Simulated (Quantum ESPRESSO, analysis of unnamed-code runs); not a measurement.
# O_i (0) in Si (Fd-3m): what the highest mode of the displaced atoms depends on (Quantum ESPRESSO)

Aim: to see which settings move the highest mode of the displaced atoms of O_i in Si (Fd-3m) at charge 0, by how much and at what price.

Plane-wave DFT in Quantum ESPRESSO 7.5 at the zone centre of each supercell, on GBRV ultrasoft potentials unless a row says otherwise, each set-up with its own host cell. After a relaxation a few atoms at the defect (those nearest to its light atom or its centre) are displaced by ±0.015 Å, the others held, and the harmonic modes are solved from the forces. Times come from shared hosts of several kinds and count the displaced-atom runs alone. These are calculated values, not measurements.

Starting site of the defect: bond centre. In the base set-up the atom that carries the highest mode (O) ends with Si at 1.63, Si at 1.63, Si at 2.86, Si at 2.87 and Si at 3.09 Å as nearest neighbours. The structures are local minima reached from one kind of start; other sites or distortions can lie lower, and none is compared here.

## Step 1: Size of the cell

Images of the defect overlap, and the zone centre samples the host's bands coarsely; both fade as cells grow, though unevenly, since the sampling depends on the cell's shape. All at LDA, 45 Ry.

```csv
host atoms (repeat),highest modes (cm⁻¹),highest lies on,atoms displaced,wall time × threads,note
32 (9.4 Å),"1004, 591, 460","O33, share 0.79",5,13 min × 4,
54 (11.5 Å),"1034, 604, 485 (2)","O55, share 0.79",5,19 min × 4,
64 (10.8 Å),"1067, 602, 480 (2)","O65, share 0.79",5,30 min × 4,
```

Over cells of 32 to 64 atoms the highest mode of the displaced atoms lies between 1004 and 1067 cm⁻¹, ends at 1067 and is still moving by 34 cm⁻¹ between the last two steps.

## Step 2: Plane-wave cutoff

Host cell and all else are run anew at each cutoff; differences of energies settle sooner than total energies. 64 host atoms, LDA.

```csv
"cutoff (Ry), host volume an atom (Å³)",highest modes (cm⁻¹),highest lies on,atoms displaced,wall time × threads,note
25 (19.69),"1062, 601, 480 (2)","O65, share 0.79",5,9.8 min × 4,
31 (19.69),"1066, 602, 480 (2)","O65, share 0.79",5,19 min × 4,
38 (19.69),"1067, 602, 480 (2)","O65, share 0.79",5,19 min × 4,
45 (19.69),"1067, 602, 480 (2)","O65, share 0.79",5,30 min × 4,
58 (19.69),"1068, 602, 480 (2)","O65, share 0.79",5,42 min × 4,
```

Against the cutoff it is within about 10 cm⁻¹ of the last value from 25 Ry on. The lowest cutoff compared, 25 Ry, is off by 5 cm⁻¹.

## Step 3: Functional

Each functional has its own host cell and relaxed structures. 64 host atoms.

```csv
functional,highest modes (cm⁻¹),highest lies on,atoms displaced,wall time × threads,note
PBE,"1060, 586, 470 (2)","O65, share 0.80",5,32 min × 4,
LDA,"1067, 602, 480 (2)","O65, share 0.79",5,30 min × 4,
```

The functionals span 8 cm⁻¹, from PBE (1060) to LDA (1067).

## Step 4: Potentials

Other sets of potentials, each at the cutoff given and in its own relaxed host cell, with the same functional (LDA, in another of its fits) and 64 host atoms.

```csv
"potentials (cutoff in Ry; host volume an atom, Å³)",highest modes (cm⁻¹),highest lies on,atoms displaced,wall time × threads,note
PseudoDojo 0.4.1 SR LDA standard (84; 19.62),"1076, 602, 480 (2)","O65, share 0.79",5,39 min × 4,
JTH 2.0 LDA (36; 19.70),"1078, 601, 480 (2)","O65, share 0.79",5,11 min × 4,
GBRV 1.5 (45; 19.69),"1067, 602, 480 (2)","O65, share 0.79",5,30 min × 4,
```

In the highest mode of the displaced atoms the rows differ by up to 11 cm⁻¹. The cutoffs of the other sets were not varied, so one may be too low; that error, in the host cell too, is part of the difference.

## Step 5: Summary of results

| Item | Value |
| --- | --- |
| highest mode of the displaced atoms, largest cell compared (64 atoms, LDA) | 1067 cm⁻¹ |
| spread over the cutoffs | 5 cm⁻¹ |
| spread over these functionals | 8 cm⁻¹ |
| spread over the potentials at these cutoffs | 11 cm⁻¹ |

What this shows: Among the rows shown, the highest mode of the displaced atoms spans, largest first: the cell (size and shape) (64 cm⁻¹), the potentials with their cutoffs (11 cm⁻¹), the local or semilocal functional (8 cm⁻¹) and the cutoff (5 cm⁻¹). Each range rests on a few rows, one of which can set it, so near ranges are not ranked by this. Harmonic modes with the far atoms held; a number in brackets behind a mode counts modes that lie together (within 0.3 cm⁻¹, 1.3 in Quantum ESPRESSO). The modes aren't set against the host's spectrum here; a mode inside it is discrete only because the far atoms are held. 1 more set-up of this series ran and is not shown (cell of 128 atoms): failed, did not pass the tests of state used here, repeated a row, stood alone in its kind, or finished and is held back. With them the ranges can be wider and the order can change.

Wall times in the study that this comes from, which may hold more runs than are used here (Quantum ESPRESSO's pw.x), on shared hosts:

| run | level | formula | atoms | k-mesh | cutoff | hardware | runs | wall time |
| --- | --- | --- | --- | --- | --- | --- | --- | --- |
| cell relaxation | LDA | Si | 2 | 7×7×7 | 340.1 eV to 612.3 eV | 4 MPI ranks of Arm Neoverse V2 | 3 | 2.5 to 4.6 s each |
| relaxation of atoms | LDA | Si64O | 65 | – | 340.1 eV to 517 eV | 4 MPI ranks of Arm Neoverse V2 | 2 | 6.3 to 12 min each |
| SCF | LDA | Si64O | 65 | – | 340.1 eV to 517 eV | 4 MPI ranks of Arm Neoverse V2 | 60 | 19 to 41 s each |
| cell relaxation | LDA | Si | 2 | 7×7×7 | 421.8 eV to 789.1 eV | 4 MPI ranks of Arm Neoverse V1 | 5 | 2.9 to 9.2 s each |
| relaxation of atoms | LDA | Si64O | 65 | – | 421.8 eV to 1142.9 eV | 4 MPI ranks of Arm Neoverse V1 | 5 | 8.1 to 28 min each |
| SCF | LDA | Si64O | 65 | – | 421.8 eV to 1142.9 eV | 4 MPI ranks of Arm Neoverse V1 | 150 | 21 to 92 s each |
| relaxation of atoms | LDA | Si54O | 55 | – | 612.3 eV | 4 MPI ranks of Arm Neoverse V2 | 1 | 14 min |
| SCF | LDA | Si54O | 55 | – | 612.3 eV | 4 MPI ranks of Arm Neoverse V2 | 30 | 35 to 41 s each |
| cell relaxation | PBE | Si | 2 | 7×7×7 | 612.3 eV | 4 MPI ranks of Arm Neoverse V1 | 1 | 7.8 s |
| relaxation of atoms | PBE | Si64O | 65 | – | 612.3 eV | 4 MPI ranks of Arm Neoverse V1 | 1 | 24 min |
| SCF | PBE | Si64O | 65 | – | 612.3 eV | 4 MPI ranks of Arm Neoverse V1 | 30 | 61 to 67 s each |
| cell relaxation | LDA | Si | 2 | 7×7×7 | 612.3 eV | 4 MPI ranks of Arm Neoverse N1 | 1 | 10 s |
| relaxation of atoms | LDA | Si32O | 33 | – | 612.3 eV | 4 MPI ranks of Arm Neoverse N1 | 1 | 15 min |
| SCF | LDA | Si32O | 33 | – | 612.3 eV | 4 MPI ranks of Arm Neoverse N1 | 30 | 25 to 28 s each |

[Logs are printed without paths, hosts, clocks, repeated set-up lines and the standing remarks that a program may print on its own settings, such as how far it seeks lower states.]

[Hosts, paths, dates, database ids (printed as entryN), source tags and the programs' standing remarks are cut or masked in the printed files.]
